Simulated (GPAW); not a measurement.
# zigzag Fe chain, bond 2.782 A: a ladder in all numerical settings together, part 2 of 2

Aim: see how far moments and order energies of zigzag Fe chain, bond 2.782 A move with all numerical settings together, and what each rung costs.

GPAW 26.7.0; PBE; plane waves with GPAW's PAW setups, scalar-relativistic.

So far, largest spin moment in the augmentation sphere (μB): step 2 (rung 1 (280 eV, mesh 1×1×4), start ferro ++) 3.15; step 3 (rung 1 (280 eV, mesh 1×1×2), start antiferro q=(0,0,1/2) +-+-) 3.11; step 4 (rung 2 (380 eV, mesh 1×1×6), start ferro ++) 3.13; step 5 (rung 2 (380 eV, mesh 1×1×3), start antiferro q=(0,0,1/2) +-+-) 3.11; step 6 (rung 3 (500 eV, mesh 1×1×8), start ferro ++) 3.17.

## Step 7: Rung 3 (500 eV, mesh 1×1×4), start antiferro q=(0,0,1/2) +-+-

order2.py

```python
import json
import numpy as np
from ase import Atoms
from ase.parallel import paropen, parprint
from gpaw import GPAW

atoms = Atoms(['Fe', 'Fe', 'Fe', 'Fe'],
    cell=[[12.0, 0.0, 0.0],
         [0.0, 12.0, 0.0],
         [0.0, 0.0, 6.6768]],
    scaled_positions=[[0.40726667, 0.5, 0.0],
         [0.40726667, 0.5, 0.5],
         [0.59273333, 0.5, 0.25],
         [0.59273333, 0.5, 0.75]],
    pbc=True,
    magmoms=[2.8, -2.8, 2.8, -2.8])
atoms.calc = GPAW(mode={'name': 'pw', 'ecut': 500},
    xc='PBE',
    kpts={'size': (1, 1, 4), 'gamma': True},
    occupations={'name': 'fermi-dirac', 'width': 0.1},
    convergence={'density': 1e-05, 'energy': 1e-05},
    maxiter=200,
    symmetry={'tolerance': 1e-4},
    txt='order2.txt')
e = atoms.get_potential_energy(force_consistent=True)
res = {'free_energy': e, 'energy_sigma0': atoms.get_potential_energy(), 'fermi_energy': atoms.calc.get_fermi_level()}
res['moments'] = atoms.get_magnetic_moments().tolist()
res['total'] = atoms.get_magnetic_moment()
parprint('site moments (muB):', np.round(res['moments'], 3))
parprint(f"total moment: {res['total']:.3f} muB")
parprint(f'free energy: {e:.6f} eV')
atoms.calc.write('order2.gpw')
with paropen('results.json', 'w') as f:
    json.dump(res, f)
```

Launch:

```sh
$ OMP_NUM_THREADS=1 python3 order2.py > order2.log
```

Log:

```text
site moments (muB): [ 3.109 -3.109  3.109 -3.109]
total moment: 0.000 muB
free energy: -22.753507 eV

--- order2.txt ---
Input parameters:
  mode=PW(ecut=500),
  convergence={'density': 1e-05, 'energy': 1e-05},
  kpts=MonkhorstPack(size=(1, 1, 4), gamma=True),
  maxiter=200,
  occupations=Occupations(name='fermi-dirac', width=0.1),
  symmetry=Symmetry(tolerance=0.0001),
  xc=XC(name='PBE')

[...]
|         20 |        -2.171 |     0.000 |        -2.171 |     0.000 |
|         21 |        -2.152 |     0.000 |        -2.152 |     0.000 |
|         22 |        -1.872 |     0.000 |        -1.872 |     0.000 |
|         23 |        -1.740 |     0.000 |        -1.740 |     0.000 |

Gap: 0.131 eV
Transition (v -> c):
  (s=1, k=0, n=15, [0.00, 0.00, 0.00]) -> (s=1, k=0, n=16, [0.00, 0.00, 0.00])
No difference between direct/indirect transitions


[key lines of the parts left out:]
Free energy:     -22.753507
Converged in 81 steps
dipole moment: (-0.000242, -0.000236, -16.005779)  # |e|*Ang
Fermi level: -2.956
```

Run time: 4.4 min. Hardware: 1 MPI rank of Intel Xeon 6975P-C (Granite Rapids), shared host; peak memory 0.6 GiB.

Numbers from this step:

```yaml
magnetization: 0 μB
final_state: antiferromagnetic
largest_moment: 3.109 μB
```

This start lies +159.4 meV a seeded atom from the first, a change of +28.4 meV since rung 2; its largest moment is 3.11 μB.

## Step 8: Rung 4 (700 eV, mesh 1×1×10), start ferro ++

order1.py

```python
import json
import numpy as np
from ase import Atoms
from ase.parallel import paropen, parprint
from gpaw import GPAW

atoms = Atoms(['Fe', 'Fe'],
    cell=[[12.0, 0.0, 0.0],
         [0.0, 12.0, 0.0],
         [0.0, 0.0, 3.3384]],
    scaled_positions=[[0.40726667, 0.5, 0.0],
         [0.59273333, 0.5, 0.5]],
    pbc=True,
    magmoms=[2.8, 2.8])
atoms.calc = GPAW(mode={'name': 'pw', 'ecut': 700},
    xc='PBE',
    kpts={'size': (1, 1, 10), 'gamma': True},
    occupations={'name': 'fermi-dirac', 'width': 0.05},
    convergence={'density': 1e-05, 'energy': 1e-05},
    maxiter=200,
    symmetry={'tolerance': 1e-4},
    txt='order1.txt')
e = atoms.get_potential_energy(force_consistent=True)
res = {'free_energy': e, 'energy_sigma0': atoms.get_potential_energy(), 'fermi_energy': atoms.calc.get_fermi_level()}
res['moments'] = atoms.get_magnetic_moments().tolist()
res['total'] = atoms.get_magnetic_moment()
parprint('site moments (muB):', np.round(res['moments'], 3))
parprint(f"total moment: {res['total']:.3f} muB")
parprint(f'free energy: {e:.6f} eV')
atoms.calc.write('order1.gpw')
with paropen('results.json', 'w') as f:
    json.dump(res, f)
```

Launch:

```sh
$ OMP_NUM_THREADS=1 python3 order1.py > order1.log
```

Log:

```text
site moments (muB): [3.151 3.151]
total moment: 6.960 muB
free energy: -11.680853 eV

--- order1.txt ---
Input parameters:
  mode=PW(ecut=700),
  convergence={'density': 1e-05, 'energy': 1e-05},
  kpts=MonkhorstPack(size=(1, 1, 10), gamma=True),
  maxiter=200,
  occupations=Occupations(name='fermi-dirac', width=0.05),
  symmetry=Symmetry(tolerance=0.0001),
  xc=XC(name='PBE')

Diagonalizing LCAO Hamiltonian
[...]
|          3 |        -5.939 |     1.000 |        -3.017 |     0.987 |
|          4 |        -5.898 |     1.000 |        -2.678 |     0.079 |
[...]
|         13 |        -1.244 |     0.000 |        -0.668 |     0.000 |
|         14 |         0.119 |     0.000 |         0.682 |     0.000 |
|         15 |         0.503 |     0.000 |         0.783 |     0.000 |
|         16 |         1.224 |     0.000 |         1.462 |     0.000 |

No gap
No difference between direct/indirect transitions


[key lines of the parts left out:]
Free energy:     -11.680853
Converged in 28 steps
dipole moment: (-0.000115, -0.000118, -8.036651)  # |e|*Ang
Fermi level: -2.801
```

It took 92 s on 1 MPI rank; peak memory 0.54 GiB.

Numbers from this step:

| Quantity | Value |
| --- | --- |
| magnetization | 6.960 μB |
| final state | ferromagnetic |
| largest moment | 3.151 μB |

The largest moment moves by -0.02 μB from rung 3, at 2.0 times its CPU time.

## Step 9: Rung 4 (700 eV, mesh 1×1×5), start antiferro q=(0,0,1/2) +-+-

order2.py is the script of step 7 with these lines changed:

```diff
@@ -16,6 +16,6 @@
     magmoms=[2.8, -2.8, 2.8, -2.8])
-atoms.calc = GPAW(mode={'name': 'pw', 'ecut': 500},
+atoms.calc = GPAW(mode={'name': 'pw', 'ecut': 700},
     xc='PBE',
-    kpts={'size': (1, 1, 4), 'gamma': True},
-    occupations={'name': 'fermi-dirac', 'width': 0.1},
+    kpts={'size': (1, 1, 5), 'gamma': True},
+    occupations={'name': 'fermi-dirac', 'width': 0.05},
     convergence={'density': 1e-05, 'energy': 1e-05},
```

Launch:

```sh
$ OMP_NUM_THREADS=1 python3 order2.py > order2.log
```

Log:

```text
site moments (muB): [ 3.101 -3.101  3.083 -3.083]
total moment: 0.000 muB
free energy: -22.750882 eV

--- order2.txt ---
Input parameters:
  mode=PW(ecut=700),
  convergence={'density': 1e-05, 'energy': 1e-05},
  kpts=MonkhorstPack(size=(1, 1, 5), gamma=True),
  maxiter=200,
  occupations=Occupations(name='fermi-dirac', width=0.05),
  symmetry=Symmetry(tolerance=0.0001),
  xc=XC(name='PBE')

[...]
|         20 |        -2.054 |     0.000 |        -2.054 |     0.000 |
|         21 |        -1.923 |     0.000 |        -1.923 |     0.000 |
|         22 |        -1.733 |     0.000 |        -1.733 |     0.000 |
|         23 |        -1.658 |     0.000 |        -1.658 |     0.000 |

Gap: 0.148 eV
Transition (v -> c):
  (s=1, k=0, n=15, [0.00, 0.00, 0.00]) -> (s=0, k=2, n=16, [0.00, 0.00, 0.40])
Direct/indirect transitions are different
Direct gap: 0.254 eV
Transition at: (s=1, k=0, n=15, [0.00, 0.00, 0.00])


[key lines of the parts left out:]
Free energy:     -22.750882
Converged in 80 steps
dipole moment: (-0.054274, -0.000236, -16.010778)  # |e|*Ang
Fermi level: -2.874
```

Elapsed: 7.4 min, on 1 MPI rank; peak memory 0.94 GiB.

This step gave:

```
magnetization  : 0 μB
final state    : antiferromagnetic
largest moment : 3.101 μB
```

This start lies +152.7 meV a seeded atom from the first, a change of -6.7 meV since rung 3; its largest moment is 3.10 μB.

## Step 10: Side by side

Ladder, by row:

```tsv
rung	cutoff (eV)	mesh	smearing (eV)	state from the first start	state from the second start	second less first (meV a seeded atom)	moment, first (μB)	moment, second (μB)	CPU time (s)
1	280	1x1x4	0.2	ferromagnetic	antiferromagnetic	94.55	3.148	3.107	62.16
2	380	1x1x6	0.15	ferromagnetic	antiferromagnetic	131	3.125	3.115	126.1
3	500	1x1x8	0.1	ferromagnetic	antiferromagnetic	159.4	3.169	3.109	310.5
4	700	1x1x10	0.05	ferromagnetic	antiferromagnetic	152.7	3.151	3.101	536.6
```

## Step 11: Results

| Property | Result |
| --- | --- |
| range of the moment in the table, first start | 3.13 to 3.17 μB |
| range of CPU time | 62 s to 8.9 min |
| range of the energy difference | 94.6 to 159 meV a seeded atom |
| first rung from which all stay within 7.6 meV of the last | 3 |

From rung 3 on the result stays within 6.7 meV of the last rung, inside the margin of 7.6 meV set for it, at 58 % of the last rung's cost. The first start ends lower on every rung of the table; whether functional and cell give the true order is another question.

[Logs and program files are shortened in this print: banners, set-up blocks, solver, clock and traceback lines can be left out without a mark of their own.]

[Logs are printed without paths, hosts, clocks, repeated set-up lines and the standing remarks that a program may print on its own settings, such as how far it seeks lower states.]

[Hosts, paths, dates, database ids (printed as entryN), source tags and the programs' standing remarks are cut or masked in the printed files.]

[Where a cell is said to come from a database of computed structures, the database is the Materials Project.]
